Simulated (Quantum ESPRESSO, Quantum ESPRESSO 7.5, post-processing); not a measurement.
# In2Te2, 1 layer: a series in the share of short-range exact exchange

Aim: how the results for In2Te2, 1 layer change with the share of short-range exact exchange.

Calculated with Quantum ESPRESSO 7.5; plane-wave DFT, PBE, SG15 norm-conserving pseudopotentials (geometry by pw.x at PBE, GBRV ultrasoft).

This is a report of a sequence of runs, with most program output left out.

### Step 1. Set-up

The cell holds 4 atoms: 2 Te and 2 In. Cell: a = 4.415 Å, b = 4.415 Å, c = 20.299 Å, α = 90.0°, β = 90.0°, γ = 120.0°. It derives from In2Te2. Vacuum lies along c.

Set-up: Cell and atoms are relaxed under PBE (GBRV files) and held. Screened hybrids with norm-conserving files, screening 0.106 per bohr, fixed occupations, a 9×9×1 mesh with exchange on 3×3×1 q points. Levels count from the potential in the middle of the vacuum.

Members 0.15, 0.2 and 0.25 took the same steps and show in the table alone.

### Step 2. Variable-cell relaxation of the reference

What the set-up leaves free in this member is relaxed.

Contents of ref.relax.in:

```
&control
  prefix = 'ref.relax'
  outdir = './out'
  pseudo_dir = './pseudo'
  nstep = 80
  forc_conv_thr = 0.0004
  calculation = 'vc-relax'
  etot_conv_thr = 1e-06
/
&system
  ibrav = 0
  nat = 4
  ntyp = 2
  ecutwfc = 50
  ecutrho = 250
  occupations = 'smearing'
  smearing = 'fd'
  degauss = 0.004
/
&electrons
  conv_thr = 1e-09
  mixing_beta = 0.4
  electron_maxstep = 120
  mixing_mode = 'plain'
/
&ions
/
&cell
  cell_dofree = '2Dxy'
  press_conv_thr = 0.3
/
ATOMIC_SPECIES
  Te  127.6000  te_pbe_v1.uspp.F.UPF
  In  114.8180  in_pbe_v1.4.uspp.F.UPF
CELL_PARAMETERS angstrom
  4.41480000000000 0.00000000000000 0.00000000000000
  -2.20740000000000 3.82332895262754 0.00000000000000
  0.00000000000000 0.00000000000000 20.29933350320773
ATOMIC_POSITIONS crystal
  Te  0.333333333300 0.666666666700 0.369470258657
  In  0.000000000000 0.000000000000 0.430046964361
  In  0.000000000000 0.000000000000 0.569953035639
  Te  0.333333333300 0.666666666700 0.630529741343
K_POINTS automatic
  6 6 1 0 0 0
```

On the command line:

```sh
$ OMP_NUM_THREADS=1 mpirun -n 8 pw.x -nk 2 -in ref.relax.in > ref.relax.out
```

Wall time 2.4 min (8 MPI ranks of Arm Neoverse V2, shared host); peak memory 1.2 GiB.

Relaxation path:

| step | energy less that of the first step (eV) | largest force (eV/Å) | volume (Å³) |
| --- | --- | --- | --- |
| 1 | 0.0000 | 0.7271 | 342.64 |
| 2 | -0.0376 | 0.5339 | 343.43 |
| 3 | -0.0621 | 0.3743 | 344.18 |
| 4 | -0.0753 | 0.1901 | 344.99 |
| 5 | -0.0784 | 0.2126 | 345.02 |
| 6 | -0.0822 | 0.2021 | 344.94 |
| 7 | -0.0875 | 0.1605 | 344.67 |
| 8 | -0.0932 | 0.0828 | 344.05 |
| 9 | -0.0960 | 0.0093 | 343.06 |
| 10 | -0.0965 | 0.0325 | 342.59 |
| 11 | -0.0970 | 0.0479 | 342.02 |
| 12 | -0.0978 | 0.0596 | 341.18 |
| 13 | -0.0988 | 0.0634 | 339.91 |
| 14 | -0.0997 | 0.0505 | 338.02 |
| 15 | -0.1000 | 0.0255 | 337.15 |
| 16 | -0.1000 | 0.0090 | 337.15 |
| 17 | -0.1000 | 0.0003 | 337.27 |
| 18 | -0.0996 | 0.0003 | 337.27 |

| cell as run | before | after | change |
| --- | --- | --- | --- |
| a (Å) | 4.415 | 4.380 | -0.8 % |
| b (Å) | 4.415 | 4.380 | -0.8 % |

The atoms that moved most (Å, along periodic axes as changes of fractional coordinates times the final cell, across vacuum about the mean position):

| atom | dx | dy | dz | length |
| --- | --- | --- | --- | --- |
| Te1 | 0.000 | 0.000 | -0.148 | 0.148 |
| Te4 | 0.000 | 0.000 | 0.148 | 0.148 |
| In3 | 0.000 | 0.000 | -0.010 | 0.010 |
| In2 | 0.000 | 0.000 | 0.010 | 0.010 |

Final coordinates:

```cif
data_structure
_symmetry_space_group_name_H-M 'P 1'
_symmetry_Int_Tables_number 1
_cell_length_a 4.3801
_cell_length_b 4.3801
_cell_length_c 20.2993
_cell_angle_alpha 90.000
_cell_angle_beta 90.000
_cell_angle_gamma 120.000
_cell_volume 337.27
loop_
_atom_site_label
_atom_site_type_symbol
_atom_site_fract_x
_atom_site_fract_y
_atom_site_fract_z
_atom_site_occupancy
Te1 Te 0.33333 0.66667 0.36219 1
In2 In 0.00000 0.00000 0.43052 1
In3 In 0.00000 0.00000 0.56948 1
Te4 Te 0.33333 0.66667 0.63781 1
```

 The last row is no step: it is a fresh SCF in the final cell with a new plane-wave basis, +0 meV from the row before.

Numbers from this step:

* free energy: -4354.5954 eV
* Fermi energy: -0.2205 eV

### Step 3. SCF with pw.x, 0

The self-consistent run of this member.

Level of this step: plane-wave DFT, PBE, SG15 norm-conserving pseudopotentials (Quantum ESPRESSO 7.5).

Contents of m0.scf.in:

```
&control
  prefix = 'm0.scf'
  outdir = './out'
  pseudo_dir = './pseudo'
  calculation = 'scf'
  tprnfor = .true.
/
&system
  ibrav = 0
  nat = 4
  ntyp = 2
  ecutwfc = 60
  ecutrho = 240
  occupations = 'fixed'
  nbnd = 32
/
&electrons
  conv_thr = 1e-08
  mixing_beta = 0.6
  electron_maxstep = 120
/
ATOMIC_SPECIES
  Te  127.6000  Te_ONCV_PBE-1.2.upf
  In  114.8180  In_ONCV_PBE-1.2.upf
CELL_PARAMETERS angstrom
  4.38007110000000 0.00000000000000 0.00000000000000
  -2.19003555000000 3.79325284300000 0.00000000000000
  0.00000000000000 0.00000000000000 20.29933350300000
ATOMIC_POSITIONS crystal
  Te  0.333333333300 0.666666666700 0.362190053500
  In  0.000000000000 0.000000000000 0.430521995400
  In  0.000000000000 0.000000000000 0.569478004600
  Te  0.333333333300 0.666666666700 0.637809946500
K_POINTS automatic
  9 9 1 0 0 0
```

On the command line:

```sh
$ OMP_NUM_THREADS=1 mpirun -n 8 pw.x -nk 4 -in m0.scf.in > m0.scf.out
```

It took 21 s on 8 MPI ranks; peak memory 0.93 GiB.

This step gave:

- free energy: -7603.3187 eV
- valence top, on the run's zero: -0.02037 eV
- conduction bottom, on the run's zero: 1.329 eV
- gap by band count: 1.349 eV

### Step 4. Potential by pp.x, 0

plot_num = 11 writes the bare and Hartree potential, from which vacuum levels or, in a crystal, the mean potential are read.

Contents of m0.pot.in:

```
&inputpp
  prefix = 'm0.scf'
  outdir = './out'
  filplot = 'm0.pot.dat'
  plot_num = 11
/
```

On the command line:

```sh
$ OMP_NUM_THREADS=1 mpirun -n 8 pp.x -in m0.pot.in > m0.pot.out
```

Run time: 0.75 s. Hardware: 8 MPI ranks; peak memory 0.09 GiB.

Read from the output:

| Item | Value |
| --- | --- |
| potential in the middle of the vacuum, over the valence top | 5.441 eV |

Electrostatic potential energy of an electron; zero at the highest filled level of the SCF mesh. Potential energy, planar mean against z:

z (Å), potential energy, planar mean (eV) and a bar from the least value:
```
      0.0       5.44 ##############################
      0.5       5.44 ##############################
      1.0       5.44 ##############################
      1.5       5.44 ##############################
      2.0       5.44 ##############################
      2.5       5.44 ##############################
      3.0       5.44 ##############################
      3.5       5.44 ##############################
      4.0       5.44 ##############################
      4.5       5.42 ##############################
      5.0       5.37 ##############################
      5.5       5.18 #############################
      6.0       4.39 ############################
      6.5       1.38 ######################
      7.0      -5.78 ########
      7.5      -9.46 
      8.0      -5.33 ########
      8.5      -8.23 ###
      9.0      -6.91 #####
      9.5       0.38 ####################
     10.0       3.05 #########################
     10.5       2.40 ########################
     11.0      -2.05 ###############
     11.5      -9.05 #
     12.0      -6.31 ######
     12.5      -6.69 ######
     13.0      -9.55 
     13.5      -2.46 ##############
     14.0       3.04 #########################
     14.5       4.83 #############################
     15.0       5.29 ##############################
     15.5       5.40 ##############################
     16.0       5.43 ##############################
     16.5       5.44 ##############################
     17.0       5.44 ##############################
     17.5       5.44 ##############################
     18.0       5.44 ##############################
     18.5       5.44 ##############################
     19.0       5.44 ##############################
     19.5       5.44 ##############################
     20.0       5.44 ##############################
```

### Step 5. Self-consistent run, 0.1

Level of this step: plane-wave DFT, screened hybrid with 0.1 exact exchange, SG15 norm-conserving pseudopotentials (Quantum ESPRESSO 7.5). input_dft overrides the functional of the files.

m1.scf.in, as its differences from the input of step 3:

```diff
@@ -1,3 +1,3 @@
 &control
-  prefix = 'm0.scf'
+  prefix = 'm1.scf'
   outdir = './out'
@@ -15,2 +15,8 @@
   nbnd = 32
+  input_dft = 'hse'
+  exx_fraction = 0.1
+  nqx1 = 3
+  nqx2 = 3
+  nqx3 = 1
+  ecutfock = 60
 /
```

On the command line:

```sh
$ OMP_NUM_THREADS=1 mpirun -n 8 pw.x -nk 4 -in m1.scf.in > m1.scf.out
```

The job ended after 2.3 min (8 MPI ranks; peak memory 9.8 GiB; 18 min of CPU time).

Read from the output:

```
free energy                          : -7589.3344 eV
valence top, on the run's zero       : -0.2513 eV
conduction bottom, on the run's zero : 1.346 eV
gap by band count                    : 1.597 eV
```

### Step 6. Ground state, 0.3

Level of this step: plane-wave DFT, screened hybrid with 0.3 exact exchange, SG15 norm-conserving pseudopotentials (Quantum ESPRESSO 7.5). input_dft overrides the functional of the files.

m5.scf.in, as its differences from the input of step 5:

```diff
@@ -1,3 +1,3 @@
 &control
-  prefix = 'm1.scf'
+  prefix = 'm5.scf'
   outdir = './out'
@@ -16,3 +16,3 @@
   input_dft = 'hse'
-  exx_fraction = 0.1
+  exx_fraction = 0.3
   nqx1 = 3
```

On the command line:

```sh
$ OMP_NUM_THREADS=1 mpirun -n 8 pw.x -nk 4 -in m5.scf.in > m5.scf.out
```

Wall time 3.7 min (8 MPI ranks); peak memory 9.8 GiB; 30 min of CPU time.

This step gave:

* free energy: -7561.5936 eV
* valence top, on the run's zero: -0.7573 eV
* conduction bottom, on the run's zero: 1.399 eV
* gap by band count: 2.156 eV

### Step 7. Ground state, 0.4

Level of this step: plane-wave DFT, screened hybrid with 0.4 exact exchange, SG15 norm-conserving pseudopotentials (Quantum ESPRESSO 7.5). input_dft overrides the functional of the files.

m6.scf.in, as its differences from the input of step 6:

```diff
@@ -1,3 +1,3 @@
 &control
-  prefix = 'm5.scf'
+  prefix = 'm6.scf'
   outdir = './out'
@@ -16,3 +16,3 @@
   input_dft = 'hse'
-  exx_fraction = 0.3
+  exx_fraction = 0.4
   nqx1 = 3
```

On the command line:

```sh
$ OMP_NUM_THREADS=1 mpirun -n 8 pw.x -nk 4 -in m6.scf.in > m6.scf.out
```

Elapsed: 4.2 min, on 8 MPI ranks; peak memory 9.8 GiB; 33 min of CPU time.

Numbers from this step:

* free energy: -7547.8382 eV
* valence top, on the run's zero: -1.028 eV
* conduction bottom, on the run's zero: 1.433 eV
* gap by band count: 2.461 eV

### Step 8. The series side by side

The series in one table:

| the share of short-range exact exchange (0.25 is HSE06, 0 is PBE) | gap on the mesh (eV) | vacuum level over the valence top (eV) |
| --- | --- | --- |
| 0 | 1.349 | 5.441 |
| 0.1 | 1.597 | 5.668 |
| 0.15 | 1.729 | 5.788 |
| 0.2 | 1.866 | 5.911 |
| 0.25 | 2.009 | 6.039 |
| 0.3 | 2.156 | 6.17 |
| 0.4 | 2.461 | 6.441 |

### Step 9. By hand

A line through all members has gap = 1.324 + 2.783 α eV and misses single members by up to 0.025 eV; a gap of 1.85 eV, 0.5 above the first member's, would need α = (1.85 − 1.324)/2.783 = 0.19.

### Step 10. Summary of results

| Item | Value |
| --- | --- |
| gap at a share of 0.25 (HSE06) | 2.01 eV |
| gap on the mesh, at 0 and at 0.4 | 1.35, 2.46 eV |
| vacuum level over the valence top, at 0 and at 0.4 | 5.44, 6.44 eV |

In words: The series holds 7 members; gap at a share of 0.25 (HSE06): 2.01 eV. From 0 to 0.4 the gap on the mesh rises from 1.35 to 2.46 eV. From 0 to 0.4 the vacuum level over the valence top rises from 5.44 to 6.44 eV. The valence top sinks by 2.50 eV and the gap opens by 2.78 eV per unit share, so the valence top carries 90 % of the opening. Gaps are those of the mesh; no spin-orbit coupling; the q mesh was not tested; the geometry stays that of PBE.

[Logs are printed without paths, hosts, clocks, repeated set-up lines and the standing remarks that a program may print on its own settings, such as how far it seeks lower states.]

[Hosts, paths, dates, database ids (printed as entryN), source tags and the programs' standing remarks are cut or masked in the printed files.]

[Maps of the electrostatic potential energy from the unnamed code leave out the sawtooth potential of an applied field or a dipole correction, so their vacuum need not be flat; planar profiles and work functions include it.]
